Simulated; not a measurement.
# Scatterers in a linear Zn chain, part 2 of 5

Aim: how strongly do single defects scatter electrons in this chain?

DFT LDA, plane waves, PAW; relaxation of a chain's period (the session's first sound run).

So far. Step 2 (The relaxed wire): The cell's length comes to 2.446 Å with no moment.

**3. Bands of the perfect wire**

This step: DFT LDA, plane waves, PAW; channels and complex bands of a perfect chain.

At the relaxed period the Bloch states of the perfect chain are found at each energy: those that move forward count the open channels, and those that decay describe how a disturbance dies away inside the wire itself. An energy step of 0.035 eV is under the 0.039 eV that the program asks for its thermal average at 300 K.

The input, input.yaml:

```yaml
crystal:
  lattice:
    - [7.5, 0.0, 0.0]
    - [0.0, 7.5, 0.0]
    - [0.0, 0.0, 2.4461959444]
  atoms:
    - { symbol: Zn, position: [0.5, 0.5, 0.0] }
kpoints:
  mp_grid: { grid: [1, 1, 33] }
scf:
  occupations: { method: fermi_dirac, width: 0.05 }
hamiltonian:
  xc: lda
output:
  transmission:
    e_range: [-2, 2]
    de: 0.035
    kmesh: [1, 1]
    reduced_basis: true
    leads: [[0, 0]]
```

The run is started by

```bash
> dft run input.yaml --threads 4 --pin off --max-ram 8192MiB --backend cpu --events-out ev --progress --plain --runs-dir out
```

Numbers of over 12 decimals in the logs are rounded to 6 here.

Log:

```text
[...]
Crystal: 1 atoms, lattice volume = 137.599 Å³
Basis set: ecut = 420 eV, 2665 PW (Γ)
Bands: 10, of which v1, the nominal top of the filled ones, is band 6 counted from 1 (5 counted from 0)
Symmetry: 16 space group operations
[...]
k-points: 17 of 33
[...]
SCF iter   1: F=—  HF=-3244.801624 eV  |F-HF|=—  |Δ(HF+E_count)|=         —  Δρ=3.26e-3  dr2=2.48e-2  ethr=1.77e-3  ⟨swp⟩=6.1  Hψ=1094  notcnv=0
[...]
SCF iter   7: F=-3244.795155 eV  HF=-3244.795155 eV  |F-HF|=4.25e-10  |Δ(HF+E_count)|=   7.78e-8  Δρ=1.71e-6  dr2=3.86e-9  ethr=8.33e-10  ⟨swp⟩=4.9  Hψ=686  notcnv=0
SCF 1 converged in 7 iterations: F = -3244.795155 eV  dr2 = 3.86e-9
[...]
transmission: 4 of 24 steps passed
transmission: 8 of 24 steps passed
[...]
transmission: 24 of 24 steps passed
SCF converged after 7 iterations
Free energy (F): -3244.795155 eV
[...]
Internal energy: -3244.782043 eV  (E = F + TS)
E sigma→0 (E₀):  -3244.788599 eV
Entropy (-TS):   -0.013112 eV (-13.112 meV/atom)
Fermi energy:    -1.227057 eV
[...]
--- Band table (eV; the first three rows and the last of 17) ---
[...]
--- Transmission ---
  basis      : 497 plane waves across, 4 finite elements along
  points     : 1, standing for a mesh of 1 x 1
  filling    : by the input's occupations and mesh, since the crystals that have channels conduct as metals do. If one of these is a semiconductor, that mesh has misplaced its level
  energies   : 115 from -2.000000 to 1.990000 eV about the Fermi level, 0.035000 eV apart; the leads are filled to 0.000000 eV, and channels, transmission and decay are at -0.005000 eV
  crystal 0  : Zn1, at the sites [0, 0], period 2.4462 Å: whole cells are its period
    offset         : up to 0.0000 Å between an atom of the period and one for which it stands
    filled         : 41.2 meV under the level at which it is neutral
    channels       : 1.000000e0 a spin
    conductance    : 1.5138e14 S/m² at 300 K; may be off by some 0.0 % by where its bands' edges are placed, 26.7 % from the distance to neutral
```

The job ended after 7 s (4 threads of Intel Xeon Platinum 8488C (Sapphire Rapids), shared host; peak memory 0.53 GiB).

This step gave:

| Property | Result |
| --- | --- |
| energy at zero smearing | -3244.7886 eV |
| channels at the energy nearest the Fermi level, one spin | 1 |
| conductance of the lead as this run defines it | 1.099 G₀ |
| band gap | 0 eV |

Table of open channels of the lead, one spin by energy, zero at the Fermi level:

```
energy (eV)  open channels of the lead, one spin
     -2.000                                    1
     -1.790                                    1
     -1.615                                    1
     -1.405                                    1
     -1.195                                    1
     -0.985                                    1
     -0.810                                    1
     -0.600                                    1
     -0.390                                    1
     -0.215                                    1
     -0.005                                    1
      0.205                                    2
      0.415                                    2
      0.590                                    2
      0.800                                    2
      1.010                                    2
      1.185                                    2
      1.395                                    3
      1.605                                    3
      1.815                                    3
```

The slowest values at each energy, most degenerate partners merged, listed up to 1.5 1/Å. Table of Im kz of the slowest decaying states by energy, zero at the Fermi level:

```
energy (eV)  decay 1 (Å⁻¹)  decay 2 (Å⁻¹)  decay 3 (Å⁻¹)  decay 4 (Å⁻¹)
     -2.000          0.644           1.06           1.21           1.32
     -1.790          0.615           1.03           1.19           1.30
     -1.615          0.589           1.01           1.17           1.29
     -1.405          0.554          0.981           1.14           1.27
     -1.195          0.516          0.951           1.12           1.26
     -0.985          0.474          0.920           1.09           1.24
     -0.810          0.435          0.894           1.07           1.23
     -0.600          0.382          0.861           1.04           1.21
     -0.390          0.318          0.827           1.02           1.19
     -0.215          0.252          0.797          0.993           1.17
     -0.005          0.132          0.761          0.964           1.15
      0.205         0.0305          0.722          0.934           1.13
      0.415         0.0498          0.681          0.904           1.11
      0.590         0.0559          0.645          0.877           1.09
      0.800         0.0560          0.599          0.845           1.07
      1.010         0.0487          0.550          0.811           1.05
      1.185         0.0340          0.505          0.781           1.03
      1.395          0.445          0.744           1.00           1.03
      1.605          0.376          0.706          0.975          0.999
      1.815          0.291          0.665          0.949          0.970
```

By hand: the program gives 1.5138 × 10^14 S/m² over the cell's cross-section of 56.25 Å² = 5.625 × 10^-19 m², so one cell conducts 8.515 × 10^-5 S. Divided by G0 = 2e²/h = 7.748 × 10^-5 S this is 1.10 G0, a resistance of 11.7 kΩ.

At the computed energy nearest the Fermi level there are 1 channel a spin, and the thermal average gives 1.10 G₀.

**4. Transmission between the leads, 14 atoms**

This step: DFT LDA, plane waves, PAW; transmission of a junction in a chain.

System of this step: linear Zn chain, one atom moved sideways, not relaxed. The cell holds 14 atoms: 14 Zn. Cell: a = 7.500 Å, b = 7.500 Å, c = 34.247 Å, α = 90.0°, β = 90.0°, γ = 90.0°. Regions: held atoms, 8 atoms (8 Zn); free atoms, 6 atoms (6 Zn). Vacuum lies along a and b. The structure's axis is c.

The cell is now read as a scatterer between two semi-infinite leads, named by two sites one period apart. The scattering states in its self-consistent potential are matched to the leads' states at each energy. One point across is taken, as for a wire in vacuum.

The input, input.yaml:

```yaml
crystal:
  lattice:
    - [7.5, 0.0, 0.0]
    - [0.0, 7.5, 0.0]
    - [0.0, 0.0, 34.2467432221]
  atoms:
    - { symbol: Zn, position: [0.5, 0.5, 0.0] }
    - { symbol: Zn, position: [0.5, 0.5, 0.071428571] }
    - { symbol: Zn, position: [0.5, 0.5, 0.142857143] }
    - { symbol: Zn, position: [0.5, 0.5, 0.214285714] }
    - { symbol: Zn, position: [0.5, 0.5, 0.285714286] }
    - { symbol: Zn, position: [0.5, 0.5, 0.357142857] }
    - { symbol: Zn, position: [0.5, 0.5, 0.428571429] }
    - { symbol: Zn, position: [0.553333333, 0.5, 0.5] }
    - { symbol: Zn, position: [0.5, 0.5, 0.571428571] }
    - { symbol: Zn, position: [0.5, 0.5, 0.642857143] }
    - { symbol: Zn, position: [0.5, 0.5, 0.714285714] }
    - { symbol: Zn, position: [0.5, 0.5, 0.785714286] }
    - { symbol: Zn, position: [0.5, 0.5, 0.857142857] }
    - { symbol: Zn, position: [0.5, 0.5, 0.928571429] }
kpoints:
  mp_grid: { grid: [1, 1, 4] }
scf:
  occupations: { method: fermi_dirac, width: 0.05 }
hamiltonian:
  xc: lda
output:
  transmission:
    e_range: [-2, 2]
    de: 0.035
    kmesh: [1, 1]
    reduced_basis: true
    leads: [[13, 0]]
  dos: { projected: true, e_range: [-4, 3] }
  write_potential: true
  write_density: true
  volumetric_format: npy
  elf: true
```

Log:

```text
[...]
Crystal: 14 atoms, lattice volume = 1926.379 Å³
Basis set: ecut = 420 eV, 37683 PW (Γ)
Bands: 101, of which v1, the nominal top of the filled ones, is band 84 counted from 1 (83 counted from 0)
Symmetry: 4 space group operations
[...]
k-points: 3 of 4
[...]
SCF iter   1: F=—  HF=-45427.173475 eV  |F-HF|=—  |Δ(HF+E_count)|=         —  Δρ=3.01e-3  dr2=3.11e-1  ethr=1.77e-3  ⟨swp⟩=13.3  Hψ=1527  notcnv=0
[...]
SCF iter  12: F=-45427.102038 eV  HF=-45427.102039 eV  |F-HF|=4.94e-8  |Δ(HF+E_count)|=   5.92e-9  Δρ=1.25e-6  dr2=4.33e-8  ethr=5.95e-11  ⟨swp⟩=8.0  Hψ=1019  notcnv=0
SCF 1 converged in 12 iterations: F = -45427.102038 eV  dr2 = 4.33e-8
[...]
transmission: 44 of 264 steps passed
transmission: 88 of 264 steps passed
[...]
transmission: 264 of 264 steps passed
SCF converged after 12 iterations
Free energy (F): -45427.102038 eV
[...]
Internal energy: -45426.950034 eV  (E = F + TS)
E sigma→0 (E₀):  -45427.026036 eV
Entropy (-TS):   -0.152004 eV (-10.857 meV/atom)
Fermi energy:    -1.231196 eV
[...]
--- Band table (eV) ---
  k-point 0: bands = [... 80 lower, -3.8268, -2.4145, -2.3725, -1.1555, -1.1509, -1.1104, -1.0123, -1.0076, ... 13 higher]
  k-point 1: bands = [... 80 lower, -3.5003, -2.7763, -2.0037, -1.2818, -1.1419, -1.1417, -1.0651, -1.0632, ... 13 higher]
  k-point 2: bands = [... 80 lower, -3.1611, -3.1309, -1.6447, -1.5948, -1.1216, -1.1213, -1.1036, -1.1033, ... 13 higher]
--- Transmission ---
  basis      : 497 plane waves across, 44 finite elements along
  points     : 1, standing for a mesh of 1 x 1
[...]
crystal 0  : Zn1, at the sites [13, 0], period 2.4462 Å, over 31.80 Å; its Hamiltonian steps by up to 1.3 meV
[...]
filled         : 41.4 meV under the level at which it is neutral
    channels       : 1.000000e0 a spin
[...]
junction   : crystal 0 to crystal 0, 0.53 to 32.33 Å
    transmission   : 9.828408e-1 a spin
    error estimate : 1.092834e-4 a spin from the reduction of the transverse basis, at the most 4.984408e-3 at 0.100000 eV
    conductance    : 1.4444e14 S/m² at 300 K (1.3746e14 on every other energy)
    error estimate : 4.8 % from the energy spacing and 0.4 % from band edges of the leads and from resonances (wavevectors taken as independent; lower de), 0.1 % from the reduction of the transverse basis, 0.7 % from the steps of its leads' Hamiltonians or their offsets (lay more layers), 19.7 % from the distance to neutral
    resistance     : 2.5870e-4 Ω µm² beyond half of each lead's own
```

Elapsed: 33 s, on 4 threads; peak memory 2.4 GiB.

Numbers from this step:

```yaml
energy_at_zero_smearing: -45427.0260 eV
transmission_at_the_energy_nearest_the_fermi_level_one_spin: 0.9828
step_of_the_lead_s_hamiltonian: 1.3 meV
conductance_of_the_junction: 1.049 G₀
```

Table of transmission, one spin by energy, zero at the Fermi level:

```csv
energy (eV),"transmission, one spin"
-2.000,0.996
-1.895,0.996
-1.790,0.995
-1.685,0.995
-1.615,0.995
-1.510,0.994
-1.405,0.994
-1.300,0.993
-1.195,0.993
-1.090,0.992
-0.985,0.992
-0.915,0.992
-0.810,0.991
-0.705,0.991
-0.600,0.990
-0.495,0.990
-0.390,0.989
-0.285,0.988
-0.215,0.987
-0.110,0.986
-0.005,0.983
0.100,2.70
0.205,1.88
0.310,1.95
0.415,1.98
0.485,1.99
0.590,1.99
0.695,1.99
0.800,1.99
0.905,1.99
1.010,1.98
1.115,1.98
1.185,1.97
1.290,1.87
1.395,2.69
1.500,2.83
1.605,2.89
1.710,2.92
1.815,2.94
1.885,2.95
```

Table of open channels of the lead, one spin by energy, zero at the Fermi level:

energy (eV), open channels of the lead, one spin and a bar from the least value:
```
    -2.00       1.00 
    -1.90       1.00 
    -1.79       1.00 
    -1.69       1.00 
    -1.58       1.00 
    -1.48       1.00 
    -1.37       1.00 
    -1.23       1.00 
    -1.12       1.00 
    -1.02       1.00 
    -0.92       1.00 
    -0.81       1.00 
    -0.70       1.00 
    -0.60       1.00 
    -0.49       1.00 
    -0.39       1.00 
    -0.28       1.00 
    -0.18       1.00 
    -0.07       1.00 
    -0.01       1.00 
     0.07       1.00 
     0.17       2.00 ###############
     0.28       2.00 ###############
     0.38       2.00 ###############
     0.48       2.00 ###############
     0.59       2.00 ###############
     0.69       2.00 ###############
     0.80       2.00 ###############
     0.91       2.00 ###############
     1.01       2.00 ###############
     1.11       2.00 ###############
     1.22       2.00 ###############
     1.36       3.00 ##############################
     1.47       3.00 ##############################
     1.57       3.00 ##############################
     1.68       3.00 ##############################
     1.78       3.00 ##############################
     1.89       3.00 ##############################
     1.99       3.00 ##############################
```

Projected DOS an atom over height of the atomic layer and energy from the Fermi level. Layers: Zn Zn Zn Zn Zn Zn Zn Zn Zn Zn Zn Zn Zn Zn (hydrogen named only where alone); broadened by a Gaussian of 0.15 eV, since few k-points sample the long cell.

Ten even steps from '_' (0.005 states/eV) to '@' (0.307 states/eV), each cell a mean:
```
============================
..............::............
____________________________
____________________________
____________________________
____________________________
::::::..................::::
::::::::::::::::::::::::::::
....::::--------------::::..
..::--====----::----====--::
----------------------------
++++--::--==++++++==--::--++
**++----++++======++++----++
++========++++==++++========
--++##**====******====**##++
--**##++==****++****==++##**
****++****++******++****++**
%%**++%%##++**%%**++##%%++**
####**####**######**####**##
##%%####%%####%%####%%####%%
%%%%%%%%%%%%%%@@%%%%%%%%%%%%
@@%%@@%%@@@@%%@@%%@@@@%%@@%%
```
Columns: height of the atomic layer (Å) from 0 to 31.8; rows upwards: energy from the Fermi level (eV) from -3.98 to 1.47.

Valence density in the ca plane at fractional y = 0.500, with atoms of Zn within 0.2 Å of it. It is the smooth field of the valence electrons, not physical close to the nuclei.

Ten steps, logarithmic in the rise over the least value, from '0' (0 e/Å³) to '9' (34 e/Å³), each cell a mean:
```
00000000000000000000000000000000000000000000
00000000000000000000000000000000000000000000
00000000000000000000000000000000000000000000
00000000000000000000000000000000000000000000
00000000000000000000000000000000000000000000
00000000000000000000000000000000000000000000
00000000000000000000000000000000000000000000
11122110112210011211001221101122100112110012
11256411136531124652112563111365311246521125
11489621259942137983114896212599421379831148
11378521258731126862113785212487411268631137
01133211123321112331111332111233211123311113
00011100001100001110000111000011000011100001
00000000000000000000000000000000000000000000
00000000000000000000000000000000000000000000
00000000000000000000000000000000000000000000
00000000000000000000000000000000000000000000
00000000000000000000000000000000000000000000
00000000000000000000000000000000000000000000
00000000000000000000000000000000000000000000
```
Columns run along c (16.0 Å, from fractional 0.53 to 1.00 of the cell), rows up along a (7.5 Å). Atoms in or near the plane, at fractional coordinates: Zn at (0.57, 0.50), Zn at (0.64, 0.50), Zn at (0.71, 0.50), Zn at (0.79, 0.50), Zn at (0.86, 0.50), Zn at (0.93, 0.50).

ELF in the ca plane at fractional y = 0.500, with atoms of Zn within 0.2 Å of it. It is the smooth field of the valence electrons, not physical close to the nuclei.

Ten even steps from '0' (0.00) to '9' (0.54), each cell a mean:
```
00000000000000000000000000000000000000000000
00000000000000000000000000000000000000000000
11000000000000000000000000000000000000000000
32110000111111111011111111111111111111111111
65322112222333322222222222333222233222223322
88643345544456654445555444565444456544455554
89644467654458864446875445787544578644468854
89543459643348954345885334697433479543458853
77410258620137852014874102586301368520148741
86200058510016840003772000585100168400037720
86300158510026840004873001586100268400037730
96432369642247853235874323696422479532358843
77544579744447864446985444697444589644458854
55545678754456764446775445676544567644457754
23444455433333433334443333444333344433334433
11222222211111111111211111111111111111111111
00011110000000000000000000000000000000000000
00000000000000000000000000000000000000000000
00000000000000000000000000000000000000000000
00000000000000000000000000000000000000000000
```
Columns run along c (16.0 Å, from fractional 0.53 to 1.00 of the cell), rows up along a (7.5 Å). Atoms in or near the plane, at fractional coordinates: Zn at (0.57, 0.50), Zn at (0.64, 0.50), Zn at (0.71, 0.50), Zn at (0.79, 0.50), Zn at (0.86, 0.50), Zn at (0.93, 0.50).

Electrostatic potential energy in the ca plane at fractional y = 0.500, with atoms of Zn within 0.2 Å of it. With pseudopotentials it is smooth inside the atoms' cores, unlike the true potential.

Ten even steps from '0' (-43 eV) to '9' (2 eV), each cell a mean:
```
99999999999999999999999999999999999999999999
99999999999999999999999999999999999999999999
99999999999999999999999999999999999999999999
99999999999999999999999999999999999999999999
99999999999999999999999999999999999999999999
99999999999999999999999999999999999999999999
99998999998999999899999989999989999998999999
99865789975579986568998657899755799865689986
88410278731148862015884102787311488620158841
87200058610017840003872000586100268400038720
98300168620027851004873001686200278510048830
99632489853368974237996324898533689742379963
99987899988889998789999878999878899987899998
99999999999999999999999999999999999999999999
99999999999999999999999999999999999999999999
99999999999999999999999999999999999999999999
99999999999999999999999999999999999999999999
99999999999999999999999999999999999999999999
99999999999999999999999999999999999999999999
99999999999999999999999999999999999999999999
```
Columns run along c (16.0 Å, from fractional 0.53 to 1.00 of the cell; values clipped at the 3rd and 97th percentile), rows up along a (7.5 Å). Atoms in or near the plane, at fractional coordinates: Zn at (0.57, 0.50), Zn at (0.64, 0.50), Zn at (0.71, 0.50), Zn at (0.79, 0.50), Zn at (0.86, 0.50), Zn at (0.93, 0.50).

By hand: the program gives 1.4444 × 10^14 S/m² over the cell's cross-section of 56.25 Å² = 5.625 × 10^-19 m², so one cell conducts 8.125 × 10^-5 S. Divided by G0 = 2e²/h = 7.748 × 10^-5 S this is 1.05 G0, a resistance of 12.3 kΩ.

The conductance is 1.05 G₀, with 1 channel a spin open in the lead. The lead's Hamiltonian steps by 1.3 meV, which the program lets pass, though it counts in the error estimate. The largest term of the program's error estimate is 20 %.

(Part 2 of 5 ends here.)

[Logs are printed without paths, hosts, clocks, repeated set-up lines and the standing remarks that a program may print on its own settings, such as how far it seeks lower states.]

[Hosts, paths, dates, database ids (printed as entryN), source tags and the programs' standing remarks are cut or masked in the printed files.]
